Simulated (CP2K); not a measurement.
# NEXAFS of borylbenzene from linear-response TDDFT, part 2 of 3

Aim: the absorption lines of gas-phase borylbenzene (C K edge), atom by atom, and how they depend on functional, basis and the core-level correction.

CP2K 2026.2; core excitations of borylbenzene by linear-response TDDFT with core-valence separation.

So far. Step 2 (Relaxing the start structure): The optimisation converged. Bond lengths (Å): B1–C2 1.535, C2–C3 1.416, C2–C7 1.416, C3–C4 1.394, C4–C5 1.400, C5–C6 1.400, C6–C7 1.394, B–H 1.200, C–H 1.090.

### 4. GW2X correction, C K edge

Level of this step: core excitations by linear-response TDDFT with core-valence separation, all-electron GAPW, PBEh(45%), GW2X correction of the core level (CP2K).

Changed: GW2X switched on. The orbitals of the earlier run with this functional and basis are copied in, so most of the SCF is skipped.

The input, run.inp:

```
&GLOBAL
  PROJECT mol
  RUN_TYPE ENERGY
  PRINT_LEVEL LOW
  PREFERRED_DIAG_LIBRARY SCALAPACK
&END GLOBAL
&FORCE_EVAL
  &DFT
    BASIS_SET_FILE_NAME EMSL_BASIS_SETS
    POTENTIAL_FILE_NAME POTENTIAL
    AUTO_BASIS RI_XAS MEDIUM
    CHARGE 0
    &MGRID
      CUTOFF 300
      REL_CUTOFF 50
      NGRIDS 5
    &END MGRID
    &QS
      METHOD GAPW
    &END QS
    &POISSON
      PERIODIC NONE
      PSOLVER WAVELET
    &END POISSON
    &SCF
      SCF_GUESS RESTART
      EPS_SCF 1.0E-07
      MAX_SCF 60
    &END SCF
    &XC
      &XC_FUNCTIONAL
        &HYB_GGA_XC_PBEH
          _BETA 0.45
        &END HYB_GGA_XC_PBEH
      &END XC_FUNCTIONAL
      &HF
        FRACTION 0.45
        &MEMORY
          MAX_MEMORY 4800
        &END MEMORY
      &END HF
    &END XC
    &XAS_TDP
      &DONOR_STATES
        DEFINE_EXCITED BY_INDEX
        ATOM_LIST 2 3 4 5
        STATE_TYPES 1s 1s 1s 1s
        N_SEARCH 7
        LOCALIZE
      &END DONOR_STATES
      TAMM_DANCOFF T
      N_EXCITED 30
      GRID C 150 200
      &KERNEL
        RI_REGION 3
        &XC_FUNCTIONAL
          &HYB_GGA_XC_PBEH
            _BETA 0.45
          &END HYB_GGA_XC_PBEH
        &END XC_FUNCTIONAL
        &EXACT_EXCHANGE
          FRACTION 0.45
        &END EXACT_EXCHANGE
      &END KERNEL
      &GW2X
      &END GW2X
    &END XAS_TDP
    &LOCALIZE
    &END LOCALIZE
  &END DFT
  &SUBSYS
    &CELL
      ABC 15 15 15
      PERIODIC NONE
    &END CELL
    &TOPOLOGY
      &CENTER_COORDINATES
      &END CENTER_COORDINATES
    &END TOPOLOGY
    &COORD
      B     2.418472   -0.011805    0.067168
      C     0.884353   -0.004913    0.023910
      C     0.172784    1.048049   -0.600258
      C    -1.220965    1.058014   -0.640921
      C    -1.939841    0.009559   -0.053664
      C    -1.266169   -1.046530    0.571889
      C     0.127731   -1.049606    0.608426
      H     3.042979    0.882864   -0.433120
      H     3.006109   -0.911899    0.601041
      H     0.733957    1.864494   -1.057202
      H    -1.752619    1.877080   -1.125848
      H    -3.030392    0.015483   -0.084219
      H    -1.831648   -1.859749    1.027307
      H     0.655249   -1.871042    1.095489
    &END COORD
    &KIND B
      BASIS_SET aug-cc-pVDZ
      POTENTIAL ALL
    &END KIND
    &KIND C
      BASIS_SET aug-cc-pVDZ
      POTENTIAL ALL
    &END KIND
    &KIND H
      BASIS_SET aug-cc-pVDZ
      POTENTIAL ALL
    &END KIND
  &END SUBSYS
&END FORCE_EVAL
```

Launch:

```sh
$ OMP_NUM_THREADS=2 cp2k.psmp -i run.inp -o run.out
```

Numbers of over 12 decimals in the logs are rounded to 6 here.

Log:

```text
 [... SCF ...]
 Total energy:                                              -257.423069
 [...]
  # Start of calculations for donor state of type 1s for atom   3 of kind C
    The following localized MO(s) have been associated with the donor state(s)
    based on the overlap with the components of a minimal STO basis:
                                             Spin   MO index     overlap(sum)
                                                1          3          0.97479
    The next best overlap for spin 1 is 0.00000 for MO with index    1
    Mulliken population analysis retricted to the associated MO(s) yields:
                                                  Spin  MO index     charge
                                                     1         3      0.973
    - GW2X correction for donor MO with spin  1 and MO index    3:
                             iteration                convergence (eV)
                                     1                       11.019963
                                     2                        2.328046
                                     3                        0.038011
                                     4                        0.000009
      Final GW2X shift for this donor MO (eV):   5.720123
    Calculations done:
    First singlet XAS excitation energy (eV):                286.436276
    Ionization potentials for XPS (GW2X):                    292.125326
  # Start of calculations for donor state of type 1s for atom   4 of kind C
    The following localized MO(s) have been associated with the donor state(s)
    based on the overlap with the components of a minimal STO basis:
                                             Spin   MO index     overlap(sum)
                                                1          5          0.97688
    The next best overlap for spin 1 is 0.00000 for MO with index    1
    Mulliken population analysis retricted to the associated MO(s) yields:
                                                  Spin  MO index     charge
                                                     1         5      0.975
    - GW2X correction for donor MO with spin  1 and MO index    5:
                             iteration                convergence (eV)
[...]
Final GW2X shift for this donor MO (eV):   5.784418
    Calculations done:
    First singlet XAS excitation energy (eV):                287.205337
    Ionization potentials for XPS (GW2X):                    292.058511
  # Computing the RI 3-center Exchange integrals for batch    2(/   2) of 2 atoms of kind: C
  # Start of calculations for donor state of type 1s for atom   2 of kind C
    The following localized MO(s) have been associated with the donor state(s)
    based on the overlap with the components of a minimal STO basis:
                                             Spin   MO index     overlap(sum)
                                                1          6          0.97614
    The next best overlap for spin 1 is 0.00000 for MO with index    1
    Mulliken population analysis retricted to the associated MO(s) yields:
                                                  Spin  MO index     charge
                                                     1         6      0.974
    - GW2X correction for donor MO with spin  1 and MO index    6:
                             iteration                convergence (eV)
[...]
Final GW2X shift for this donor MO (eV):   5.611839
    Calculations done:
    First singlet XAS excitation energy (eV):                286.073449
    Ionization potentials for XPS (GW2X):                    291.342484
  # Start of calculations for donor state of type 1s for atom   5 of kind C
    The following localized MO(s) have been associated with the donor state(s)
    based on the overlap with the components of a minimal STO basis:
                                             Spin   MO index     overlap(sum)
                                                1          1          0.97679
    The next best overlap for spin 1 is 0.00000 for MO with index    1
    Mulliken population analysis retricted to the associated MO(s) yields:
                                                  Spin  MO index     charge
                                                     1         1      0.975
    - GW2X correction for donor MO with spin  1 and MO index    1:
                             iteration                convergence (eV)
[...]
3                        0.040271
                                     4                        0.000010
      Final GW2X shift for this donor MO (eV):   5.727263
    Calculations done:
    First singlet XAS excitation energy (eV):                286.613408
    Ionization potentials for XPS (GW2X):                    292.271840
  !===========================================================================!
  !     End of TDDFPT driven X-rays absorption spectroscopy calculations      !
  !===========================================================================!
 ENERGY| Total FORCE_EVAL ( QS ) energy [hartree]           -255.970843
```

Wall time 67 s (2 threads of Arm Neoverse V1, shared host); peak memory 3.2 GiB; 2 min of CPU time.

The closing ENERGY line (-255.971 Ha) differs from the SCF total energy (-257.423 Ha); it is printed after the GW2X step and isn't used here.

Against PBEh(45%) in aug-cc-pVDZ, the leading lines move by +5.61 eV (C2, to 286.07), +5.72 eV (C3, to 286.44), +5.78 eV (C4, to 287.20) and +5.72 eV (C5, to 286.61).

```tsv
atom	GW2X shift (eV)	core ionisation energy (eV)	leading line (eV)	term value (eV)
C2	5.61	291.34	286.07	5.27
C3	5.72	292.13	286.44	5.69
C4	5.78	292.06	287.20	4.86
C5	5.73	292.27	286.61	5.66
```

### 5. Another basis, C K edge

Changed: basis from aug-cc-pVDZ to pc-1.

The input, run.inp:

```
&GLOBAL
  PROJECT mol
  RUN_TYPE ENERGY
  PRINT_LEVEL LOW
  PREFERRED_DIAG_LIBRARY SCALAPACK
&END GLOBAL
&FORCE_EVAL
  &DFT
    BASIS_SET_FILE_NAME EMSL_BASIS_SETS
    POTENTIAL_FILE_NAME POTENTIAL
    AUTO_BASIS RI_XAS MEDIUM
    CHARGE 0
    &MGRID
      CUTOFF 300
      REL_CUTOFF 50
      NGRIDS 5
    &END MGRID
    &QS
      METHOD GAPW
    &END QS
    &POISSON
      PERIODIC NONE
      PSOLVER WAVELET
    &END POISSON
    &SCF
      SCF_GUESS ATOMIC
      EPS_SCF 1.0E-07
      MAX_SCF 60
    &END SCF
    &XC
      &XC_FUNCTIONAL
        &HYB_GGA_XC_PBEH
          _BETA 0.45
        &END HYB_GGA_XC_PBEH
      &END XC_FUNCTIONAL
      &HF
        FRACTION 0.45
        &MEMORY
          MAX_MEMORY 4800
        &END MEMORY
      &END HF
    &END XC
    &XAS_TDP
      &DONOR_STATES
        DEFINE_EXCITED BY_INDEX
        ATOM_LIST 2 3 4 5
        STATE_TYPES 1s 1s 1s 1s
        N_SEARCH 7
        LOCALIZE
      &END DONOR_STATES
      TAMM_DANCOFF T
      N_EXCITED 30
      GRID C 150 200
      &KERNEL
        RI_REGION 3
        &XC_FUNCTIONAL
          &HYB_GGA_XC_PBEH
            _BETA 0.45
          &END HYB_GGA_XC_PBEH
        &END XC_FUNCTIONAL
        &EXACT_EXCHANGE
          FRACTION 0.45
        &END EXACT_EXCHANGE
      &END KERNEL
    &END XAS_TDP
    &LOCALIZE
    &END LOCALIZE
  &END DFT
  &SUBSYS
    &CELL
      ABC 15 15 15
      PERIODIC NONE
    &END CELL
    &TOPOLOGY
      &CENTER_COORDINATES
      &END CENTER_COORDINATES
    &END TOPOLOGY
    &COORD
      B     2.418472   -0.011805    0.067168
      C     0.884353   -0.004913    0.023910
      C     0.172784    1.048049   -0.600258
      C    -1.220965    1.058014   -0.640921
      C    -1.939841    0.009559   -0.053664
      C    -1.266169   -1.046530    0.571889
      C     0.127731   -1.049606    0.608426
      H     3.042979    0.882864   -0.433120
      H     3.006109   -0.911899    0.601041
      H     0.733957    1.864494   -1.057202
      H    -1.752619    1.877080   -1.125848
      H    -3.030392    0.015483   -0.084219
      H    -1.831648   -1.859749    1.027307
      H     0.655249   -1.871042    1.095489
    &END COORD
    &KIND B
      BASIS_SET pc-1
      POTENTIAL ALL
    &END KIND
    &KIND C
      BASIS_SET pc-1
      POTENTIAL ALL
    &END KIND
    &KIND H
      BASIS_SET pc-1
      POTENTIAL ALL
    &END KIND
  &END SUBSYS
&END FORCE_EVAL
```

Log:

```text
 [... SCF ...]
 Total energy:                                              -257.340285
 [...]
  # Start of calculations for donor state of type 1s for atom   3 of kind C
    The following localized MO(s) have been associated with the donor state(s)
    based on the overlap with the components of a minimal STO basis:
                                             Spin   MO index     overlap(sum)
                                                1          3          0.99654
[...]
Mulliken population analysis retricted to the associated MO(s) yields:
                                                  Spin  MO index     charge
                                                     1         1      0.997
    Calculations done:
    First singlet XAS excitation energy (eV):                280.565948
  !===========================================================================!
  !     End of TDDFPT driven X-rays absorption spectroscopy calculations      !
  !===========================================================================!
 ENERGY| Total FORCE_EVAL ( QS ) energy [hartree]           -257.340285
```

Elapsed: 74 s, on 2 threads; peak memory 1.8 GiB; 2 min of CPU time.

Against PBEh(45%) in aug-cc-pVDZ, the leading lines move by -0.35 eV (C2, to 280.11), -0.28 eV (C3, to 280.44), -0.32 eV (C4, to 281.10) and -0.32 eV (C5, to 280.57); the strength of C2's goes from 0.0227 to 0.0246. The next line of C2 over the strength cut lies 2.34 eV higher, against 2.19.

```tsv
atom	energy (eV)	states	strength, one atom
C2 (bonded to B and 2 C)	280.11	1	0.0246
	282.45	1	0.0353
	286.27	1	0.0017
	286.61	1	0.0036
C3 (bonded to 2 C and H), 2 alike	280.44	1	0.0530
	282.67	1	0.0047
	285.07	1	0.0214
	286.79	1	0.0056
C4 (bonded to 2 C and H), 2 alike	281.10	1	0.0511
	282.00	1	0.0034
	284.68	1	0.0205
	284.96	1	0.0027
C5 (bonded to 2 C and H)	280.57	1	0.0529
	284.87	1	0.0210
	284.95	1	0.0080
	287.07	2	0.0037
```

### 6. Scalar relativity, C K edge

Changed: relativity from none to ZORA.

The input, run.inp:

```
&GLOBAL
  PROJECT mol
  RUN_TYPE ENERGY
  PRINT_LEVEL LOW
  PREFERRED_DIAG_LIBRARY SCALAPACK
&END GLOBAL
&FORCE_EVAL
  &DFT
    BASIS_SET_FILE_NAME EMSL_BASIS_SETS
    POTENTIAL_FILE_NAME POTENTIAL
    AUTO_BASIS RI_XAS MEDIUM
    CHARGE 0
    &MGRID
      CUTOFF 300
      REL_CUTOFF 50
      NGRIDS 5
    &END MGRID
    &QS
      METHOD GAPW
    &END QS
    &POISSON
      PERIODIC NONE
      PSOLVER WAVELET
    &END POISSON
    &SCF
      SCF_GUESS ATOMIC
      EPS_SCF 1.0E-07
      MAX_SCF 60
    &END SCF
    &RELATIVISTIC
      METHOD ZORA
      ZORA_TYPE MP
      TRANSFORMATION ATOM
    &END RELATIVISTIC
    &XC
      &XC_FUNCTIONAL
        &HYB_GGA_XC_PBEH
          _BETA 0.45
        &END HYB_GGA_XC_PBEH
      &END XC_FUNCTIONAL
      &HF
        FRACTION 0.45
        &MEMORY
          MAX_MEMORY 4800
        &END MEMORY
      &END HF
    &END XC
    &XAS_TDP
      &DONOR_STATES
        DEFINE_EXCITED BY_INDEX
        ATOM_LIST 2 3 4 5
        STATE_TYPES 1s 1s 1s 1s
        N_SEARCH 7
        LOCALIZE
      &END DONOR_STATES
      TAMM_DANCOFF T
      N_EXCITED 30
      GRID C 150 200
      &KERNEL
        RI_REGION 3
        &XC_FUNCTIONAL
          &HYB_GGA_XC_PBEH
            _BETA 0.45
          &END HYB_GGA_XC_PBEH
        &END XC_FUNCTIONAL
        &EXACT_EXCHANGE
          FRACTION 0.45
        &END EXACT_EXCHANGE
      &END KERNEL
    &END XAS_TDP
    &LOCALIZE
    &END LOCALIZE
  &END DFT
  &SUBSYS
    &CELL
      ABC 15 15 15
      PERIODIC NONE
    &END CELL
    &TOPOLOGY
      &CENTER_COORDINATES
      &END CENTER_COORDINATES
    &END TOPOLOGY
    &COORD
      B     2.418472   -0.011805    0.067168
      C     0.884353   -0.004913    0.023910
      C     0.172784    1.048049   -0.600258
      C    -1.220965    1.058014   -0.640921
      C    -1.939841    0.009559   -0.053664
      C    -1.266169   -1.046530    0.571889
      C     0.127731   -1.049606    0.608426
      H     3.042979    0.882864   -0.433120
      H     3.006109   -0.911899    0.601041
      H     0.733957    1.864494   -1.057202
      H    -1.752619    1.877080   -1.125848
      H    -3.030392    0.015483   -0.084219
      H    -1.831648   -1.859749    1.027307
      H     0.655249   -1.871042    1.095489
    &END COORD
    &KIND B
      BASIS_SET aug-cc-pVDZ
      POTENTIAL ALL
    &END KIND
    &KIND C
      BASIS_SET aug-cc-pVDZ
      POTENTIAL ALL
    &END KIND
    &KIND H
      BASIS_SET aug-cc-pVDZ
      POTENTIAL ALL
    &END KIND
  &END SUBSYS
&END FORCE_EVAL
```

Log:

```text
 [... SCF ...]
 Total energy:                                              -257.558580
 [...]
  # Start of calculations for donor state of type 1s for atom   3 of kind C
    The following localized MO(s) have been associated with the donor state(s)
    based on the overlap with the components of a minimal STO basis:
                                             Spin   MO index     overlap(sum)
                                                1          3          0.95765
[...]
Mulliken population analysis retricted to the associated MO(s) yields:
                                                  Spin  MO index     charge
                                                     1         1      0.958
    Calculations done:
    First singlet XAS excitation energy (eV):                281.081864
  !===========================================================================!
  !     End of TDDFPT driven X-rays absorption spectroscopy calculations      !
  !===========================================================================!
 ENERGY| Total FORCE_EVAL ( QS ) energy [hartree]           -257.558580
```

The job ended after 2.6 min (2 threads; peak memory 3 GiB).

Against PBEh(45%) in aug-cc-pVDZ, the leading lines move by +0.20 eV (C2, to 280.66), +0.15 eV (C3, to 280.87), +0.18 eV (C4, to 281.60) and +0.19 eV (C5, to 281.08).

[end of part 2 of 3]

[Banner, clock and machine lines of the logs are left out without a mark of their own.]

[Logs are printed without paths, hosts, clocks, repeated set-up lines and the standing remarks that a program may print on its own settings, such as how far it seeks lower states.]

[Hosts, paths, dates, database ids (printed as entryN), source tags and the programs' standing remarks are cut or masked in the printed files.]
